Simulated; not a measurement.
# (InP)3(MgS)1 [001] superlattice, started as zinc blende: phonon inputs changed

Aim: a phonon run on (InP)3(MgS)1 [001] superlattice, started as zinc blende at the usual settings, then tests of other inputs against it.

Calculated with an electronic-structure code; DFT PBEsol, scalar-relativistic, plane waves, PAW.

The structure was built from a prototype and need not be the compound's stable phase.

## 1. Set-up

It takes space group Pmm2 (No. 25, orthorhombic). The conventional cell has a = 4.147 Å, b = 4.177 Å, c = 11.536 Å, α = 90.00°, β = 90.00°, γ = 90.00°. Nearest to In lie 2 P at 2.51 Å and 2 S at 2.55 Å. Nearest to In lie 4 P at 2.51 to 2.58 Å. Nearest to In lie 4 P at 2.52 to 2.58 Å. Mg has 2 P at 2.46 Å and 2 S at 2.55 Å nearest. P has 4 In at 2.51 to 2.58 Å nearest. P has 4 In at 2.51 to 2.58 Å nearest. Farther neighbours and most contacts between anions are not listed.

## 2. Linear response at the zone centre

The cell comes from relaxations at this level that are not shown. The zone centre is the only wavevector solved here; it holds the modes that light can see, as far as symmetry allows. No field response is asked.

Contents of input.yaml:

```yaml
crystal:
  lattice:
    - [2.9324812447, 2.9324812447, 0.0]
    - [-2.9535727125, 2.9535727125, 0.0]
    - [0.0, 0.0, 11.5360332653]
  atoms:
    - { symbol: In, position: [0.0, 0.0, -0.0011912094] }
    - { symbol: In, position: [0.5, 0.5, 0.2522109086] }
    - { symbol: In, position: [0.0, 0.0, 0.50699994] }
    - { symbol: Mg, position: [0.5, 0.5, 0.7432499495] }
    - { symbol: P, position: [0.5, 0.0, 0.1212423225] }
    - { symbol: P, position: [0.0, 0.5, 0.375577336] }
    - { symbol: P, position: [0.5, 0.0, 0.6306271349] }
    - { symbol: S, position: [0.0, 0.5, 0.871283618] }
kpoints:
  mp_grid: { grid: [8, 8, 4] }
hamiltonian:
  xc: pbesol
scf:
  occupations: { method: fixed }
output:
  eigenvalues: true
phonons:
  method: dfpt
```

Launch:

```console
dft run input.yaml --threads 8 --pin off --max-ram 14336MiB --backend cpu --events-out ev --progress --plain --runs-dir out
```

Numbers of over 12 decimals in the logs are rounded to 6 here.

The log of the run:

```text
zone centre: on kpoints.mp_grid the ground state, and the responses unless they are solved on pairs of k-points, stand on 102 of the mesh's 256 k-points, reduced under 2 symmetry operations, with k and −k counted as one. Each operation leaves every solved displacement unchanged or reverses it
Engine: dft, x86_64-unknown-linux-gnu
Pseudopotentials: kind: paw
Pseudopotential: In, paw, valence charge 13, recommended cutoff 420 eV (normal), In.paw
Pseudopotential: Mg, paw, valence charge 10, recommended cutoff 420 eV (normal), Mg.paw
Pseudopotential: P, paw, valence charge 5, recommended cutoff 420 eV (normal), P.paw
Pseudopotential: S, paw, valence charge 6, recommended cutoff 420 eV (normal), S.paw
Functional definition: PBEsol
  exchange = pbesol_x
  correlation = pbesol_c
Crystal: 8 atoms, lattice volume = 199.834 Å³
Basis set: ecut = 420 eV, 3895 PW (Γ), exchange–correlation on 60×60×160 points (8 copies of the dense FFT grid, shifted against one another)
Bands: 43, of which v1, the nominal top of the filled ones, is band 35 counted from 1 (34 counted from 0)
Symmetry: 4 space group operations
k-points: 102 of 256 (irreducible under 2 space group operations, time reversal used)
Non-local potential: In, projectors of the file, l = 0: 2, l = 1: 2, l = 2: 2, l = 3: 2
Non-local potential: Mg, projectors of the file, l = 0: 3, l = 1: 2, l = 2: 1
Non-local potential: P, projectors of the file, l = 0: 2, l = 1: 2, l = 2: 2
Non-local potential: S, projectors of the file, l = 0: 2, l = 1: 2, l = 2: 2
PAW form: soft (Blöchl's): semilocal exchange-correlation on the pseudo side does not see the compensation charge
PAW frozen core: In, regenerated for the run's functional, and the local potential with it (the file was generated under x = pbe(κ = 0.804, μ = 0.219515), c = pbe(β = 0.066725))
PAW frozen core: Mg, regenerated for the run's functional, and the local potential with it (the file was generated under x = pbe(κ = 0.804, μ = 0.219515), c = pbe(β = 0.066725))
PAW frozen core: P, regenerated for the run's functional, and the local potential with it (the file was generated under x = pbe(κ = 0.804, μ = 0.219515), c = pbe(β = 0.066725))
PAW frozen core: S, regenerated for the run's functional, and the local potential with it (the file was generated under x = pbe(κ = 0.804, μ = 0.219515), c = pbe(β = 0.066725))
PAW one-centre angular grid: In, 590 points (default); XC on 64 Gauss nodes
PAW one-centre angular grid: Mg, 110 points (default); XC on 64 Gauss nodes
PAW one-centre angular grid: P, 110 points (default); XC on 64 Gauss nodes
PAW one-centre angular grid: S, 110 points (default); XC on 64 Gauss nodes
Initial density: superposition of atomic densities (neutral atoms: chi_scale 0, normalization atom), corrected by the library's trained network
Initial wavefunctions: pseudopotential atomic-orbital guess
Functional: x = pbesol(κ = 0.804, μ = 0.123457), c = pbesol(β = 0.046)
SCF iter   1: F=—  HF=-21596.576055 eV  |F-HF|=—  |Δ(HF+E_count)|=         —  Δρ=4.96e-3  dr2=8.53e-2  ethr=1.77e-3  ⟨swp⟩=5.7  Hψ=16392  notcnv=0  defer=571
preconditioner: auto → Resta (q_TF=auto, 2.291 Å⁻¹)  ε∞=3.6  [insulator: Δε(μ)=0.379 eV  Ē_g=12.749 eV  n_scr=48 (ndim 8)  ℏωp=20.7 eV  f_vac=0.018  ε∞_Penn≈3.6]
SCF iter   2: F=—  HF=-21596.552759 eV  |F-HF|=—  |Δ(HF+E_count)|=   2.33e-2  Δρ=1.99e-3  dr2=1.31e-2  ethr=1.22e-4  ⟨swp⟩=2.8  Hψ=6448  notcnv=0  defer=612
SCF iter   3: F=—  HF=-21596.549746 eV  |F-HF|=—  |Δ(HF+E_count)|=   3.01e-3  Δρ=5.31e-4  dr2=1.48e-3  ethr=1.88e-5  ⟨swp⟩=3.5  Hψ=7478  notcnv=0  defer=612
SCF iter   4: F=—  HF=-21596.549767 eV  |F-HF|=—  |Δ(HF+E_count)|=   2.07e-5  Δρ=2.63e-4  dr2=2.58e-4  ethr=2.11e-6  ⟨swp⟩=2.3  Hψ=5142  notcnv=0  defer=612
SCF iter   5: F=—  HF=-21596.549876 eV  |F-HF|=—  |Δ(HF+E_count)|=   1.10e-4  Δρ=7.01e-5  dr2=1.75e-5  ethr=3.69e-7  ⟨swp⟩=2.0  Hψ=5700  notcnv=0  defer=606
SCF iter   6: F=—  HF=-21596.549885 eV  |F-HF|=—  |Δ(HF+E_count)|=   8.85e-6  Δρ=2.12e-5  dr2=1.26e-6  ethr=2.49e-8  ⟨swp⟩=2.2  Hψ=7313  notcnv=0  defer=605
SCF iter   7: F=—  HF=-21596.549886 eV  |F-HF|=—  |Δ(HF+E_count)|=   8.55e-7  Δρ=5.01e-6  dr2=6.56e-8  ethr=1.81e-9  ⟨swp⟩=2.2  Hψ=7578  notcnv=0  defer=584
SCF iter   8: F=—  HF=-21596.549886 eV  |F-HF|=—  |Δ(HF+E_count)|=   7.11e-8  Δρ=1.59e-6  dr2=1.32e-8  ethr=9.37e-11  ⟨swp⟩=2.9  Hψ=7654  notcnv=0  defer=582
SCF iter   9: F=—  HF=-21596.549886 eV  |F-HF|=—  |Δ(HF+E_count)|=   1.14e-9  Δρ=5.08e-7  dr2=9.20e-10  ethr=1.88e-11  ⟨swp⟩=2.5  Hψ=5715  notcnv=0  defer=580
SCF iter  10: F=-21596.549886 eV  HF=-21596.549886 eV  |F-HF|=1.09e-11  |Δ(HF+E_count)|=  3.93e-10  Δρ=1.53e-7  dr2=7.64e-11  ethr=1.00e-12  ⟨swp⟩=19.3  Hψ=34442  notcnv=0
SCF 1 converged in 10 iterations: F = -21596.549886 eV  dr2 = 7.64e-11
  greatest PAW one-centre occupation: 1.000 electrons in one spin orbital (limit 2), on the Mg atom at site 3 (counted from 0), in its partial waves of l = 0
DFPT response loops at Γ: preconditioner auto → Resta (q_TF=auto, 2.291 Å⁻¹)  ε∞=11.9 (no band partly filled); β = 1.00, the filter's whole step (`scf.mixing.beta` (0.50) is not read by the response loops at its default; to damp them type it under 1.00, their step now; it binds the ground state too); Broyden in place of MSR1
SCF converged after 10 iterations
Free energy (F): -21596.549886 eV
Harris-Foulkes:  -21596.549886 eV  (|F-HF|=1.09e-11)
Internal energy: -21596.549886 eV  (E = F + TS)
E sigma→0 (E₀):  -21596.549886 eV
Fermi energy:    6.250730 eV
--- Per-component energies (eV) ---
  E_band       = -543.944305
  E_kinetic    = 1122.354051
  E_local      = -6130.558966  (includes V_loc(G=0)·N_el)
  E_nonlocal   = 1333.710345
  E_hartree    = 2351.137837
  E_xc         = -946.763998
  E_vxc        = -604.560173  (∫ρ·V_xc dr)
  E_paw        = -14782.691155  (= ΣΔE_a)
  E_vpaw       = -967.165142  (= ΣTr[D̂ρ^β])
  E_aug_tail   = 0.000087  (compensation charges beyond the density's cutoff)
  E_ewald      = -4544.704893
  E_core_change = 0.966807  (= ΣΔE_core)
  E_smearing   = -0.000000  (= −TS)
  E_closure    = -0.000000  (closes the sum)
  Σ components = -21596.549886   (vs F -21596.549886, Δ=0.00e0)
--- Band table (eV; the first three rows and the last of 102) ---
  k-point 0: bands = [... 31 lower, 5.0561, 5.8199, 6.0064, 6.2507, 6.6716, 7.7713, 8.2335, 8.8537, ... 4 higher]
  k-point 1: bands = [... 31 lower, 5.1427, 5.3148, 5.9520, 6.1894, 7.1646, 7.8173, 8.2037, 8.5691, ... 4 higher]
  k-point 2: bands = [... 31 lower, 5.1180, 5.2314, 5.8896, 6.1206, 7.6801, 7.7553, 8.2146, 8.3829, ... 4 higher]
  k-point 101: bands = [... 31 lower, 3.6591, 3.8617, 4.3048, 4.5093, 8.3876, 8.6855, 8.7908, 8.9024, ... 4 higher]
--- Phonons (Γ-DFPT): 16 representative perturbations + reference, on 102 of 256 k-points (Σ response iterations 49) ---
  k mesh reduced under 2 symmetry operations, with k and −k counted as one. Each operation leaves every solved displacement unchanged or reverses it
  ASR residual: 1.689e-4 → 0.000e0 eV/Å²; symmetrization residual: 1.048e-5 eV/Å²
  ASR residual per site (eV/Å²): 2.08e-5 2.49e-5 4.65e-5 1.69e-4 2.52e-5 3.32e-5 9.12e-5 6.33e-5
  Γ frequencies (cm⁻¹): 0.00 0.00 0.00 52.83 55.09 57.98 65.12 83.11 86.15 105.46 136.55 221.33 245.77 268.55 277.90 284.36 290.08 302.78 308.67 322.39 328.71 335.18 344.45 402.62
  non-analytic LO–TO correction: not included (Born effective charges unavailable; polar crystals: no LO–TO splitting at Γ)
```

It took 5.2 min on 8 threads of Intel Xeon Platinum 8488C (Sapphire Rapids), shared host; peak memory 3.3 GiB.

The column dr2 measures how far the density is from self-consistency, as an energy; F and HF (Harris–Foulkes) agree once it is small.

This step gave:

| Quantity | Value |
| --- | --- |
| gap on the k-mesh | 0.4208 eV |
| volume per atom | 24.98 Å³ |
| sum-rule residual before enforcement | 1.69e-4 eV/Å² |
| point group | mm2 |
| highest optical mode at the zone centre (no LO-TO term) | 402.6 cm⁻¹ |
| lowest optical zone-centre mode | 52.83 cm⁻¹ |

Without the LO-TO term. Patterns of degenerate modes are one choice out of their space. Modes at Γ, with each element's share of the kinetic energy:

```
mode  frequency (cm⁻¹)  symmetry  In %  Mg %  P %  S %
   1               0.0  acoustic    70     5   19    6
   2               0.0  acoustic    70     5   19    6
   3               0.0  acoustic    70     5   19    6
   4              52.8        B2    86     0   11    4
   5              55.1        B1    82     0   17    1
   6              58.0        B2    86     1    8    5
   7              65.1        B1    83     1   15    1
   8              83.1        B1    12    44    2   41
   9              86.2        B2    13    39   48    0
  10             105.5        A1    82     0   13    5
  11             136.6        A1    75     7   10    8
  12             221.3        A1    37    32   13   19
  13             245.8        B2    17     0   10   73
  14             268.6        B1     0    49    0   50
  15             277.9        B2    16     0   81    3
  16             284.4        A1     9    16   23   52
  17             290.1        B2    13     0   79    8
  18             302.8        A1    13     3   80    5
  19             308.7        B1    19     0   81    0
  20             322.4        A1    11     0   86    3
  21             328.7        B1    17     0   83    0
  22             335.2        B1    16     0   84    0
  23             344.4        A1     4    36   57    3
  24             402.6        B2     0    55   45    0
```

Displacements in mode 4 (52.8 cm⁻¹), the largest set to 1:
```
In1  0.62 -0.62  0.00
In2  0.37 -0.37  0.00
In3 -1.00  1.00  0.00
Mg4 -0.01  0.01  0.00
P5   0.36 -0.36  0.00
P6  -0.76  0.76  0.00
P7  -0.06  0.06  0.00
S8   0.48 -0.48  0.00
```

Displacements in mode 8 (83.1 cm⁻¹), the largest set to 1:
```
In1 -0.20 -0.20  0.00
In2 -0.04 -0.04  0.00
In3 -0.13 -0.13  0.00
Mg4  1.00  1.00  0.00
P5  -0.17 -0.17  0.00
P6  -0.04 -0.04  0.00
P7  -0.07 -0.07  0.00
S8   0.84  0.84  0.00
```

Before it was imposed, the acoustic sum rule was missed by 1.7e-4 eV/Å². Small misses are needed for a sound result but don't prove that mesh and cutoff are converged. The lowest optical mode is real, 52.8 cm⁻¹.

## 3. Test: a typed displacement of 0.3 Å

The change under test: a typed displacement of 0.3 Å. A short step drowns in force noise and a long one picks up anharmonic terms. Against the base run the input also has finite displacements, to which this key belongs, in place of linear response, in the unit cell and a cap on SCF iterations.

Edit input.yaml of step 2 so:

```diff
@@ -20,2 +20,3 @@
   occupations: { method: fixed }
+  max_iter: 90
 output:
@@ -23,2 +24,4 @@
 phonons:
-  method: dfpt
+  method: fd
+  supercell: [1, 1, 1]
+  amplitude: 0.3
```

The log of the run:

```text
[... 9 set-up lines as in the run before ...]
Crystal: 8 atoms, lattice volume = 199.834 Å³
Basis set: ecut = 420 eV, 3895 PW (Γ), exchange–correlation on 60×60×160 points (8 copies of the dense FFT grid, shifted against one another)
Bands: 43, of which v1, the nominal top of the filled ones, is band 35 counted from 1 (34 counted from 0)
[... 1 set-up line as in the run before ...]
k-points: 75 of 256 (time reversal used)
[... 16 set-up lines as in the run before ...]
SCF iter   1: F=—  HF=-21596.576264 eV  |F-HF|=—  |Δ(HF+E_count)|=         —  Δρ=4.96e-3  dr2=8.52e-2  ethr=1.77e-3  ⟨swp⟩=5.7  Hψ=12075  notcnv=0  defer=413
preconditioner: auto → Resta (q_TF=auto, 2.291 Å⁻¹)  ε∞=3.6  [insulator: Δε(μ)=0.379 eV  Ē_g=12.749 eV  n_scr=48 (ndim 8)  ℏωp=20.7 eV  f_vac=0.018  ε∞_Penn≈3.6]
SCF iter   2: F=—  HF=-21596.552770 eV  |F-HF|=—  |Δ(HF+E_count)|=   2.35e-2  Δρ=1.99e-3  dr2=1.31e-2  ethr=1.22e-4  ⟨swp⟩=2.7  Hψ=4732  notcnv=0  defer=450
SCF iter   3: F=—  HF=-21596.549743 eV  |F-HF|=—  |Δ(HF+E_count)|=   3.03e-3  Δρ=5.30e-4  dr2=1.47e-3  ethr=1.88e-5  ⟨swp⟩=3.3  Hψ=5367  notcnv=0  defer=450
SCF iter   4: F=—  HF=-21596.549764 eV  |F-HF|=—  |Δ(HF+E_count)|=   2.09e-5  Δρ=2.62e-4  dr2=2.60e-4  ethr=2.11e-6  ⟨swp⟩=2.3  Hψ=3790  notcnv=0  defer=449
SCF iter   5: F=—  HF=-21596.549873 eV  |F-HF|=—  |Δ(HF+E_count)|=   1.08e-4  Δρ=7.04e-5  dr2=1.78e-5  ethr=3.71e-7  ⟨swp⟩=2.0  Hψ=4189  notcnv=0  defer=448
SCF iter   6: F=—  HF=-21596.549887 eV  |F-HF|=—  |Δ(HF+E_count)|=   1.41e-5  Δρ=2.12e-5  dr2=1.25e-6  ethr=2.55e-8  ⟨swp⟩=2.3  Hψ=5387  notcnv=0  defer=445
SCF iter   7: F=—  HF=-21596.549886 eV  |F-HF|=—  |Δ(HF+E_count)|=   8.37e-7  Δρ=5.04e-6  dr2=6.50e-8  ethr=1.79e-9  ⟨swp⟩=2.2  Hψ=5548  notcnv=0  defer=436
SCF iter   8: F=—  HF=-21596.549886 eV  |F-HF|=—  |Δ(HF+E_count)|=   7.10e-8  Δρ=1.58e-6  dr2=1.30e-8  ethr=9.29e-11  ⟨swp⟩=2.9  Hψ=5589  notcnv=0  defer=436
SCF iter   9: F=-21596.549886 eV  HF=-21596.549886 eV  |F-HF|=3.64e-12  |Δ(HF+E_count)|=   1.12e-9  Δρ=5.08e-7  dr2=9.13e-10  ethr=1.43e-12  ⟨swp⟩=14.7  Hψ=20887  notcnv=0
SCF 1 converged in 9 iterations: F = -21596.549886 eV  dr2 = 9.13e-10
[...]
WARN: the harmonic batch is taken at displacements of 0.0375 Å and a dr2 threshold of 1.0e-9 eV from here on, in place of the typed 0.3 Å and 1.0e-9 eV, a step that its levels, its solves or its constants may not bear out (scf.occupations.method, Limitations)
[...]
SCF 2 converged in 9 iterations: F = -21596.549886 eV  dr2 = 9.13e-10
Symmetry: 1 space group operations
k-points: 132 of 256 (time reversal used)
[...]
SCF 3 converged in 9 iterations: F = -21596.544044 eV  dr2 = 3.47e-11
[...]
SCF 4 converged in 9 iterations: F = -21596.544057 eV  dr2 = 3.56e-11
[...]
SCF 5 converged in 9 iterations: F = -21596.544132 eV  dr2 = 7.38e-11
[...]
SCF 6 converged in 9 iterations: F = -21596.544189 eV  dr2 = 6.39e-11
[...]
SCF 7 converged in 9 iterations: F = -21596.543376 eV  dr2 = 1.45e-11
[...]
SCF 8 converged in 9 iterations: F = -21596.543313 eV  dr2 = 1.26e-11
[...]
SCF 9 converged in 9 iterations: F = -21596.545516 eV  dr2 = 8.94e-12
[...]
SCF 10 converged in 9 iterations: F = -21596.545577 eV  dr2 = 8.17e-12
[...]
SCF 11 converged in 9 iterations: F = -21596.543242 eV  dr2 = 1.63e-11
[...]
SCF 12 converged in 9 iterations: F = -21596.543193 eV  dr2 = 1.43e-11
[...]
SCF 13 converged in 9 iterations: F = -21596.543565 eV  dr2 = 1.66e-11
[...]
```

It took 4 min on 8 threads; peak memory 1.3 GiB.

The run was cut off at the time limit after its SCF cycle had converged; no result of it is taken.

The program's message: “Warning: RAYON”

The fault put into the input: a displacement far too long.

## 4. What came out

| Quantity | Value |
| --- | --- |
| highest optical mode at the zone centre (no LO-TO term), base | 403 cm⁻¹ |
| lowest optical zone-centre mode, base | 52.8 cm⁻¹ |

What this shows: With a typed displacement of 0.3 Å the run was stopped at its time limit after 242 s, which says nothing on the setting. The starting cell was built on a prototype and not taken from a measurement, so the phase need not exist. These are harmonic frequencies at zero temperature: anharmonic shifts, linewidths and thermal expansion are left out.

[Logs are printed without paths, hosts, clocks, repeated set-up lines and the standing remarks that a program may print on its own settings, such as how far it seeks lower states.]

[Hosts, paths, dates, database ids (printed as entryN), source tags and the programs' standing remarks are cut or masked in the printed files.]
